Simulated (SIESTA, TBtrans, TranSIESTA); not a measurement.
# Transport through 2 Pd atoms in a Nb chain

How does 2 Pd atoms in a Nb chain carry current as the voltage rises? The current runs along the third cell vector; the first and last atoms are layers of the leads.

Calculated with SIESTA 5.4.2, TranSIESTA 5.4.2 and TBtrans 5.4.2; PBE, numerical atomic orbitals (DZP), PseudoDojo norm-conserving files converted to PSML; Green functions with half-infinite leads, in the first sound run; inputs show where later runs differ.

Report form: the programs' logs are mostly left out.

In doubt: a PseudoDojo file used here is known to give poor structures and forces (steps 3, 4, 5, 6, 7, 8, 9), which bears on pressures, cells, forces and phonons.

## Step 1: Starting point

The cell holds 14 atoms: 12 Nb and 2 Pd. Its edges and angles: a = 9.000 Å, b = 9.000 Å, c = 33.092 Å, α = 90.0°, β = 90.0°, γ = 90.0°. Regions: left electrode layer, 4 atoms (4 Nb); scattering region, 6 atoms (4 Nb and 2 Pd); right electrode layer, 4 atoms (4 Nb). Vacuum lies along a and b. The structure's axis is c.

As a file:

```xyz
14
Lattice="9.0000 0.0000 0.0000 0.0000 9.0000 0.0000 0.0000 0.0000 33.0920" Properties=species:S:1:pos:R:3
Nb    4.5000    4.5000    1.1750
Nb    4.5000    4.5000    3.5250
Nb    4.5000    4.5000    5.8750
Nb    4.5000    4.5000    8.2250
Nb    4.5000    4.5000   10.5750
Nb    4.5000    4.5000   12.9250
Pd    4.5000    4.5000   15.2960
Pd    4.5000    4.5000   17.7960
Nb    4.5000    4.5000   20.1670
Nb    4.5000    4.5000   22.5170
Nb    4.5000    4.5000   24.8670
Nb    4.5000    4.5000   27.2170
Nb    4.5000    4.5000   29.5670
Nb    4.5000    4.5000   31.9170
```

## Step 2: The electrode

First the electrode alone: a periodic run of one principal layer, saved for the self-energies. Its Fermi level is the reference for all that follows.

ELEC.fdf reads:

```
SystemLabel ELEC
NumberOfAtoms 4
NumberOfSpecies 2
%block ChemicalSpeciesLabel
  1 41 Nb
  2 46 Pd
%endblock ChemicalSpeciesLabel
LatticeConstant 1.0 Ang
%block LatticeVectors
  9.000000 0.000000 0.000000
  0.000000 9.000000 0.000000
  0.000000 0.000000 9.400000
%endblock LatticeVectors
AtomicCoordinatesFormat Ang
%block AtomicCoordinatesAndAtomicSpecies
  4.500000 4.500000 1.175000 1
  4.500000 4.500000 3.525000 1
  4.500000 4.500000 5.875000 1
  4.500000 4.500000 8.225000 1
%endblock AtomicCoordinatesAndAtomicSpecies
XC.Functional GGA
XC.Authors PBE
PAO.BasisSize DZP
PAO.EnergyShift 0.01 Ry
PAO.SplitNorm 0.15
Mesh.Cutoff 300 Ry
ElectronicTemperature 300 K
Spin non-polarized
MaxSCFIterations 200
SCF.MustConverge true
SCF.DM.Tolerance 0.0001
SCF.H.Tolerance 0.001 eV
SCF.Mixer.Method Pulay
SCF.Mixer.Weight 0.1
SCF.Mixer.History 10
WriteMullikenPop 1
%block kgrid.MonkhorstPack
  1 0 0 0.0
  0 1 0 0.0
  0 0 32 0.0
%endblock kgrid.MonkhorstPack
Diag.ParallelOverK true
TS.HS.Save true
TS.DE.Save true
```

Started as:

```bash
$ OMP_NUM_THREADS=1 mpirun -n 2 siesta ELEC.fdf > main.lead.out
```

Run time: 10 s. Hardware: 2 MPI ranks of Arm Neoverse V1, shared host; peak memory 0.49 GiB.

Numbers from this step:

```yaml
free_energy: -6757.2223 eV
fermi_energy: -3.453 eV
orbitals: 76
largest_coupling_past_the_next_principal_layer: 0 eV
```

SIESTA lists orbital radii in bohr. The longest on the lead's atoms, 7.97 bohr, is 4.22 Å, so two such orbitals overlap up to 8.43 Å; the nearest atoms of layers two apart are 11.75 Å apart. The projectors of the pseudopotentials let the Hamiltonian reach a little farther than the overlap.

The open system couples each principal layer to its neighbours alone. The stored Hamiltonian has no element past the next layer.

## Step 3: The junction at zero bias

This step: PBE, numerical atomic orbitals (DZP), PseudoDojo norm-conserving files converted to PSML; open system by non-equilibrium Green functions (TranSIESTA 5.4.2).

The scattering region is made self-consistent with the leads attached; the density comes from a contour in the complex plane, and the charge is free to flow in or out.

DEV.fdf reads:

```
SystemLabel DEV
NumberOfAtoms 14
NumberOfSpecies 2
%block ChemicalSpeciesLabel
  1 41 Nb
  2 46 Pd
%endblock ChemicalSpeciesLabel
LatticeConstant 1.0 Ang
%block LatticeVectors
  9.000000 0.000000 0.000000
  0.000000 9.000000 0.000000
  0.000000 0.000000 33.092000
%endblock LatticeVectors
AtomicCoordinatesFormat Ang
%block AtomicCoordinatesAndAtomicSpecies
  4.500000 4.500000 1.175000 1
  4.500000 4.500000 3.525000 1
  4.500000 4.500000 5.875000 1
  4.500000 4.500000 8.225000 1
  4.500000 4.500000 10.575000 1
  4.500000 4.500000 12.925000 1
  4.500000 4.500000 15.296000 2
  4.500000 4.500000 17.796000 2
  4.500000 4.500000 20.167000 1
  4.500000 4.500000 22.517000 1
  4.500000 4.500000 24.867000 1
  4.500000 4.500000 27.217000 1
  4.500000 4.500000 29.567000 1
  4.500000 4.500000 31.917000 1
%endblock AtomicCoordinatesAndAtomicSpecies
XC.Functional GGA
XC.Authors PBE
PAO.BasisSize DZP
PAO.EnergyShift 0.01 Ry
PAO.SplitNorm 0.15
Mesh.Cutoff 300 Ry
ElectronicTemperature 300 K
Spin non-polarized
MaxSCFIterations 200
SCF.MustConverge true
SCF.DM.Tolerance 0.002
SCF.H.Tolerance 0.03 eV
TS.SCF.DM.Tolerance 0.0001
TS.SCF.H.Tolerance 2.205e-04 Ry
SCF.Mixer.Method Pulay
SCF.Mixer.Weight 0.1
SCF.Mixer.History 10
WriteMullikenPop 1
%block kgrid.MonkhorstPack
  1 0 0 0.0
  0 1 0 0.0
  0 0 5 0.0
%endblock kgrid.MonkhorstPack
%block TS.Elecs
  Left
  Right
%endblock TS.Elecs
%block TS.Elec.Left
  HS ELEC.TSHS
  DM-init bulk
  chemical-potential Left
  semi-inf-direction -A3
  electrode-position 1
  bulk true
  Eta 0.0001 eV
  Out-of-core true
  tbt.Out-of-core false
%endblock TS.Elec.Left
%block TS.Elec.Right
  HS ELEC.TSHS
  DM-init bulk
  chemical-potential Right
  semi-inf-direction +A3
  electrode-position end -1
  bulk true
  Eta 0.0001 eV
  Out-of-core true
  tbt.Out-of-core false
%endblock TS.Elec.Right
%block TS.ChemPots
  Left
  Right
%endblock TS.ChemPots
%block TS.ChemPot.Left
  mu V/2
  contour.eq
    begin
      C-Left
      T-Left
    end
%endblock TS.ChemPot.Left
%block TS.Contour.C-Left
  part circle
  from -110.0 eV + V/2 to -10 kT + V/2
  points 40
  method g-legendre
%endblock TS.Contour.C-Left
%block TS.Contour.T-Left
  part tail
  from prev to inf
  points 10
  method g-fermi
%endblock TS.Contour.T-Left
%block TS.ChemPot.Right
  mu -V/2
  contour.eq
    begin
      C-Right
      T-Right
    end
%endblock TS.ChemPot.Right
%block TS.Contour.C-Right
  part circle
  from -110.0 eV - V/2 to -10 kT - V/2
  points 40
  method g-legendre
%endblock TS.Contour.C-Right
%block TS.Contour.T-Right
  part tail
  from prev to inf
  points 10
  method g-fermi
%endblock TS.Contour.T-Right
TS.Elecs.Neglect.Principal true
TS.Contours.Eq.Pole 2.5 eV
%block TS.Contours.nEq
  neq
%endblock TS.Contours.nEq
%block TS.Contour.nEq.neq
  part line
  from -|V|/2 - 5 kT to |V|/2 + 5 kT
  delta 0.02 eV
  method mid-rule
%endblock TS.Contour.nEq.neq
SaveElectrostaticPotential true
DM.UseSaveDM true
SolutionMethod transiesta
TS.Voltage 0 eV
TS.SCF.dQ.Converge false
TS.Contours.nEq.Eta 0.005 eV
```

Started as:

```bash
$ OMP_NUM_THREADS=1 mpirun -n 2 siesta DEV.fdf > main.scf0.out
```

It took 96 s on 2 MPI ranks; peak memory 0.9 GiB.

Numbers from this step:

- orbitals: 266
- excess charge of the open region: 0.0333 e

The open region is not held to a fixed charge; it ends 0.033 electron over neutrality, which can shift levels. The largest force on an atom between the electrode layers and over 3 Å from them is 1.9 eV/Å, so this geometry lies well off its minimum at this level.

## Step 4: Transmission at zero bias

This step: PBE, numerical atomic orbitals (DZP), PseudoDojo norm-conserving files converted to PSML; open system by non-equilibrium Green functions (TBtrans 5.4.2).

T(E) comes from the Green function of the saved Hamiltonian with both leads attached, energy by energy.

TBT.fdf reads:

```
TS.Voltage 0 eV
%block TBT.k
  1 0 0 0.0
  0 1 0 0.0
  0 0 1 0.0
%endblock TBT.k
%block TBT.Contour.line
  from -2.0125 eV to 2.0125 eV
  delta 0.025 eV
  method mid-rule
%endblock TBT.Contour.line
TBT.T.Bulk true
TBT.DOS.Gf true
TBT.T.Eig 3
TBT.Elecs.Eta 0.0001 eV
TBT.DOS.A true
TBT.Current.Orb true
%include DEV.fdf
```

Started as:

```bash
$ OMP_NUM_THREADS=1 mpirun -n 2 tbtrans TBT.fdf > main.tbt0.out
```

The job ended after 5.2 s (2 MPI ranks; peak memory 0.19 GiB).

This step gave:

* transmission at the Fermi level: 1.403
* open channels of the lead: 5.997
* conductance: 1.402 G₀
* thermopower: 1.720 μV/K

One spin. The transmission by energy, zero at the Fermi level:

energy (eV), transmission and a bar from the least value:
```
   -2.000       1.40 #################
   -1.800       1.28 ############
   -1.600       1.21 #########
   -1.400       1.29 ############
   -1.200       1.65 ###########################
   -1.050       1.71 ##############################
   -1.000       1.70 ##############################
   -0.800       1.66 ############################
   -0.600       1.59 #########################
   -0.400       1.53 ######################
   -0.200       1.46 ####################
    0.000       1.40 #################
    0.200       1.34 ##############
    0.400       1.28 ############
    0.600       1.24 ##########
    0.800       1.21 #########
    1.000       1.18 ########
    1.200       1.17 #######
    1.400       1.15 ######
    1.600       1.13 #####
    1.800       1.02 #
    2.000       1.01
```

Mulliken DOS an atom, one spin over height of the atomic layer and energy from the Fermi level.

Ten even steps from '0' (0.10 states/eV) to '9' (2.79 states/eV), each cell a mean:
```
000000
820028
720027
630036
430034
330033
240042
140041
050050
171171
491194
891198
541145
121121
211112
221122
222222
322223
322223
101101
101101
101101
```
Columns: height of the atomic layer (Å) from 10.6 to 22.5; rows upwards: energy from the Fermi level (eV) from -2 to 2.

One spin. Table of open channels of the lead by energy, zero at the Fermi level:

energy (eV), open channels of the lead and a bar from the least value:
```
   -2.000       3.00 #######
   -1.800       3.00 ########
   -1.600       3.00 ########
   -1.400       4.00 ###############
   -1.200       4.00 ###############
   -1.000       4.00 ###############
   -0.800       4.00 ###############
   -0.600       4.00 ###############
   -0.400       4.00 ###############
   -0.200       6.00 ##############################
    0.000       6.00 ##############################
    0.200       6.00 ##############################
    0.400       6.00 ##############################
    0.600       6.00 ##############################
    0.800       6.00 ##############################
    1.000       6.00 ##############################
    1.200       6.00 ##############################
    1.400       6.00 ##############################
    1.600       6.00 ##############################
    1.800       5.98 ##############################
    2.000       2.00
```

Table of eigenchannel transmission by energy, zero at the Fermi level:

```csv
energy (eV),channel 1,channel 2,channel 3
-2.000,0.614,0.393,0.393
-1.900,0.593,0.369,0.369
-1.800,0.574,0.352,0.352
-1.700,0.557,0.339,0.339
-1.600,0.548,0.329,0.329
-1.500,0.562,0.320,0.320
-1.400,0.555,0.312,0.312
-1.300,0.645,0.304,0.304
-1.200,0.764,0.296,0.296
-1.100,0.834,0.294,0.287
-1.000,0.866,0.285,0.277
-0.900,0.879,0.274,0.266
-0.800,0.886,0.261,0.255
-0.700,0.891,0.249,0.242
-0.600,0.897,0.235,0.230
-0.500,0.906,0.221,0.216
-0.400,0.915,0.204,0.203
-0.300,0.926,0.190,0.190
-0.200,0.937,0.178,0.178
-0.100,0.947,0.165,0.165
0.000,0.956,0.154,0.154
0.100,0.964,0.144,0.144
0.200,0.970,0.134,0.134
0.300,0.974,0.125,0.125
0.400,0.978,0.117,0.117
0.500,0.981,0.110,0.110
0.600,0.983,0.104,0.104
0.700,0.985,0.0983,0.0983
0.800,0.986,0.0935,0.0935
0.900,0.987,0.0893,0.0893
1.000,0.988,0.0856,0.0856
1.100,0.989,0.0824,0.0824
1.200,0.990,0.0794,0.0794
1.300,0.991,0.0764,0.0764
1.400,0.992,0.0729,0.0729
1.500,0.993,0.0681,0.0681
1.600,0.994,0.0603,0.0603
1.700,0.995,0.0449,0.0449
1.800,0.996,0.00965,0.00716
1.900,0.997,0.00878,3.7e-9
2.000,0.998,0.00801,2.1e-9
```

The conductance is 1.40 G0. The largest eigenchannels at the Fermi level pass 0.96, 0.15 and 0.15; of T(E_F) = 1.40, 0.14 runs in channels that were not listed. By hand: With G0 = 2e²/h = 77.48 µS, G = 1.40 × 77.48 µS = 109 µS, a resistance of 9.20 kΩ. Mott's formula S = −(π²k²T/3e) d ln T/dE has the factor 7.33 µV/K × eV at 300 K; T(−0.05 eV) = 1.419 and T(+0.05 eV) = 1.386 give a slope of -0.237 per eV and S ≈ 1.74 µV/K, against 1.72 from the full integral.

## Step 5: The open system under bias, bias 0.1 V

This step: PBE, numerical atomic orbitals (DZP), PseudoDojo norm-conserving files converted to PSML; open system by non-equilibrium Green functions (TranSIESTA 5.4.2).

The lower lead's level is set to +0.05 eV and the upper one's to -0.05 eV. The run starts from the density of the voltage before, since a large jump in bias often fails to converge.

Edit DEV.fdf of step 3 so:

```diff
@@ -38,3 +38,3 @@
 Spin non-polarized
-MaxSCFIterations 200
+MaxSCFIterations 120
 SCF.MustConverge true
@@ -43,6 +43,6 @@
 TS.SCF.DM.Tolerance 0.0001
-TS.SCF.H.Tolerance 2.205e-04 Ry
+TS.SCF.H.Tolerance 3.675e-04 Ry
 SCF.Mixer.Method Pulay
 SCF.Mixer.Weight 0.1
-SCF.Mixer.History 10
+SCF.Mixer.History 4
 WriteMullikenPop 1
@@ -137,3 +137,3 @@
 SolutionMethod transiesta
-TS.Voltage 0 eV
+TS.Voltage 0.1 eV
 TS.SCF.dQ.Converge false
```

Started as:

```bash
$ OMP_NUM_THREADS=1 mpirun -n 2 siesta DEV.fdf > main.scf0.1.out
```

Run time: 59 s. Hardware: 2 MPI ranks; peak memory 0.93 GiB.

Numbers from this step:

```yaml
excess_charge_of_the_open_region: 0.0332 e
```

The potential energy less that at 0 V, bias 0.1 V oscillates, so the rows of the table below give means over windows of 1 Å about each position, cut where the curve ends. Its maxima inside the range that stand out by 2 % of the span (Å: eV): 8.3: 0.0507, 10.6: 0.0520, 12.9: 0.0536, 15.3: 0.0281, 18.8: -0.0162, 21.4: -0.0358, 23.5: -0.0422, 28.2: -0.0480. Its minima: 5.0: 0.0475, 9.6: 0.0411, 11.7: 0.0343, 14.2: 0.0140, 17.7: -0.0301, 20.2: -0.0557, 22.5: -0.0532, 24.7: -0.0515.

Electrostatic, mean over the points within 1.5 Å of the atoms' projections. The potential energy less that at 0 V, bias 0.1 V by z; means over each step:

z (Å), potential energy less that at 0 V, bias 0.1 V (eV) and a bar from the least value:
```
        0     0.0498 ##############################
        1     0.0494 ##############################
        2     0.0487 ##############################
        3     0.0482 #############################
        4     0.0477 #############################
        5     0.0476 #############################
        6     0.0481 #############################
        7     0.0497 ##############################
        8     0.0504 ##############################
        9     0.0456 #############################
       10     0.0454 #############################
       11     0.0437 ############################
       12     0.0387 ###########################
       13     0.0482 #############################
       14     0.0199 #####################
       15     0.0241 ######################
       16     0.0169 ####################
       17    -0.0162 ##########
       18    -0.0271 #######
       19    -0.0206 #########
       20    -0.0488 #
       21    -0.0416 ###
       22    -0.0437 ##
       23    -0.0475 #
       24    -0.0458 ##
       25    -0.0511 
       26    -0.0504 
       27    -0.0486 #
       28    -0.0480 #
       29    -0.0481 #
       30    -0.0485 #
       31    -0.0490 #
       32    -0.0496 
       33    -0.0500
```

The open region is not held to a fixed charge; it ends 0.033 electron over neutrality, which can shift levels.

## Step 6: Transmission and current under bias, bias 0.1 V

This step: PBE, numerical atomic orbitals (DZP), PseudoDojo norm-conserving files converted to PSML; open system by non-equilibrium Green functions (TBtrans 5.4.2).

The transmission is formed anew from the Hamiltonian under bias, and the current is its integral weighted by the difference of the leads' Fermi functions.

Edit TBT.fdf of step 4 so:

```diff
@@ -1,2 +1,2 @@
-TS.Voltage 0 eV
+TS.Voltage 0.1 eV
 %block TBT.k
```

Started as:

```bash
$ OMP_NUM_THREADS=1 mpirun -n 2 tbtrans TBT.fdf > main.tbt0.1.out
```

The job ended after 5.2 s (2 MPI ranks; peak memory 0.19 GiB).

Numbers from this step:

* transmission at the Fermi level: 1.402
* current: 1.09e-5 A, both spins

One spin; bias 0.1 V. Table of transmission by energy, zero at the mean Fermi level:

```csv
energy (eV),transmission
-2.000,1.40
-1.800,1.28
-1.600,1.20
-1.400,1.28
-1.200,1.64
-1.050,1.71
-1.000,1.70
-0.800,1.66
-0.600,1.59
-0.400,1.53
-0.200,1.46
0.000,1.40
0.200,1.34
0.400,1.28
0.600,1.24
0.800,1.21
1.000,1.18
1.200,1.17
1.400,1.15
1.600,1.12
1.800,1.01
2.000,1.01
```

The current is 10.9 μA for both spins, so I/V is 1.40 G0. TBtrans prints one spin, half of that. By hand: Landauer's sum over the window from -0.05 to 0.05 eV: T at five even points is 1.42, 1.41, 1.40, 1.39, 1.39, Simpson's rule gives a mean of 1.40, and I ≈ 77.48 µS × 1.40 × 0.1 V = 10.9 μA, with sharp Fermi edges.

## Step 7: The open system under bias, bias 0.2 V

This step: PBE, numerical atomic orbitals (DZP), PseudoDojo norm-conserving files converted to PSML; open system by non-equilibrium Green functions (TranSIESTA 5.4.2).

The bias moves on to 0.2 V from the last converged density.

Edit DEV.fdf of step 5 so:

```diff
@@ -137,3 +137,3 @@
 SolutionMethod transiesta
-TS.Voltage 0.1 eV
+TS.Voltage 0.2 eV
 TS.SCF.dQ.Converge false
```

Started as:

```bash
$ OMP_NUM_THREADS=1 mpirun -n 2 siesta DEV.fdf > main.scf0.2.out
```

Wall time 49 s (2 MPI ranks); peak memory 0.93 GiB.

The potential energy less that at 0 V, bias 0.2 V oscillates, so the rows of the table below give means over windows of 2.34 Å about each position, cut where the curve ends. Its maxima inside the range that stand out by 2 % of the span (Å: eV): 8.4: 0.106, 10.6: 0.111, 12.9: 0.111, 15.3: 0.0570, 18.8: -0.0350, 21.4: -0.0743, 23.5: -0.0871. Its minima: 9.6: 0.0881, 11.7: 0.0742, 14.2: 0.0304, 17.7: -0.0613, 20.2: -0.113, 22.5: -0.109, 24.8: -0.105.

Electrostatic, mean over the points within 1.5 Å of the atoms' projections. The potential energy less that at 0 V, bias 0.2 V by z; means over each step:

```csv
z (Å),"potential energy less that at 0 V, bias 0.2 V (eV)"
1.17,0.0989
3.51,0.0972
5.85,0.0988
8.19,0.102
10.53,0.0934
12.87,0.0837
15.21,0.0417
17.55,-0.0410
19.89,-0.0800
22.23,-0.0907
24.57,-0.0991
26.91,-0.0996
29.25,-0.0975
31.59,-0.0991
```

The open region is not held to a fixed charge; it ends 0.033 electron over neutrality, which can shift levels.

## Step 8: Transmission and current under bias, bias 0.2 V

This step: PBE, numerical atomic orbitals (DZP), PseudoDojo norm-conserving files converted to PSML; open system by non-equilibrium Green functions (TBtrans 5.4.2).

Edit TBT.fdf of step 6 so:

```diff
@@ -1,2 +1,2 @@
-TS.Voltage 0.1 eV
+TS.Voltage 0.2 eV
 %block TBT.k
```

Started as:

```bash
$ OMP_NUM_THREADS=1 mpirun -n 2 tbtrans TBT.fdf > main.tbt0.2.out
```

The job ended after 5.4 s (2 MPI ranks; peak memory 0.2 GiB).

One spin; bias 0.2 V. The transmission by energy, zero at the mean Fermi level:

```csv
energy (eV),transmission
-2.000,1.39
-1.900,1.33
-1.800,1.27
-1.700,1.23
-1.600,1.18
-1.500,1.15
-1.400,1.21
-1.300,1.47
-1.200,1.63
-1.100,1.69
-1.025,1.70
-1.000,1.70
-0.900,1.68
-0.800,1.65
-0.700,1.62
-0.600,1.59
-0.500,1.56
-0.400,1.53
-0.300,1.49
-0.200,1.46
-0.100,1.43
0.000,1.40
0.100,1.37
0.200,1.34
0.300,1.31
0.400,1.28
0.500,1.26
0.600,1.24
0.700,1.22
0.800,1.21
0.900,1.20
1.000,1.18
1.100,1.18
1.200,1.17
1.300,1.16
1.400,1.15
1.500,1.14
1.600,1.12
1.700,1.05
1.800,1.01
1.900,1.01
2.000,1.01
```

The current is 21.7 μA for both spins, so I/V is 1.40 G0. TBtrans prints one spin, half of that. By hand: Landauer's sum over the window from -0.1 to 0.1 eV: T at five even points is 1.43, 1.42, 1.40, 1.38, 1.37, Simpson's rule gives a mean of 1.40, and I ≈ 77.48 µS × 1.40 × 0.2 V = 21.7 μA, with sharp Fermi edges.

## Step 9: The open system under bias, bias 0.4 V

This step: PBE, numerical atomic orbitals (DZP), PseudoDojo norm-conserving files converted to PSML; open system by non-equilibrium Green functions (TranSIESTA 5.4.2).

The bias moves on to 0.4 V from the last converged density.

Edit DEV.fdf of step 7 so:

```diff
@@ -137,3 +137,3 @@
 SolutionMethod transiesta
-TS.Voltage 0.2 eV
+TS.Voltage 0.4 eV
 TS.SCF.dQ.Converge false
```

Started as:

```bash
$ OMP_NUM_THREADS=1 mpirun -n 2 siesta DEV.fdf > main.scf0.4.out
```

Elapsed: 2.1 min, on 2 MPI ranks; peak memory 0.93 GiB.

The potential energy less that at 0 V, bias 0.4 V oscillates, so the rows of the table below give means over windows of 1 Å about each position, cut where the curve ends. Its maxima inside the range that stand out by 2 % of the span (Å: eV): 8.3: 0.203, 10.6: 0.212, 12.9: 0.221, 15.3: 0.112, 18.8: -0.0718, 21.4: -0.147, 23.5: -0.173. Its minima: 5.0: 0.190, 9.6: 0.165, 11.7: 0.143, 14.2: 0.0596, 17.7: -0.123, 20.2: -0.222, 22.5: -0.214, 24.8: -0.208.

Electrostatic, mean over the points within 1.5 Å of the atoms' projections. The potential energy less that at 0 V, bias 0.4 V by z; means over each step:

```csv
z (Å),"potential energy less that at 0 V, bias 0.4 V (eV)"
0,0.199
1,0.198
2,0.195
3,0.193
4,0.191
5,0.191
6,0.193
7,0.199
8,0.202
9,0.183
10,0.184
11,0.179
12,0.162
13,0.199
14,0.0836
15,0.0976
16,0.0672
17,-0.0655
18,-0.112
19,-0.0889
20,-0.196
21,-0.169
22,-0.178
23,-0.192
24,-0.186
25,-0.206
26,-0.203
27,-0.196
28,-0.193
29,-0.193
30,-0.194
31,-0.196
32,-0.199
33,-0.200
```

The open region is not held to a fixed charge; it ends 0.032 electron over neutrality, which can shift levels.

(Continued in part 2 of 2.)

[Logs are printed without paths, hosts, clocks, repeated set-up lines and the standing remarks that a program may print on its own settings, such as how far it seeks lower states.]

[Hosts, paths, dates, database ids (printed as entryN), source tags and the programs' standing remarks are cut or masked in the printed files.]
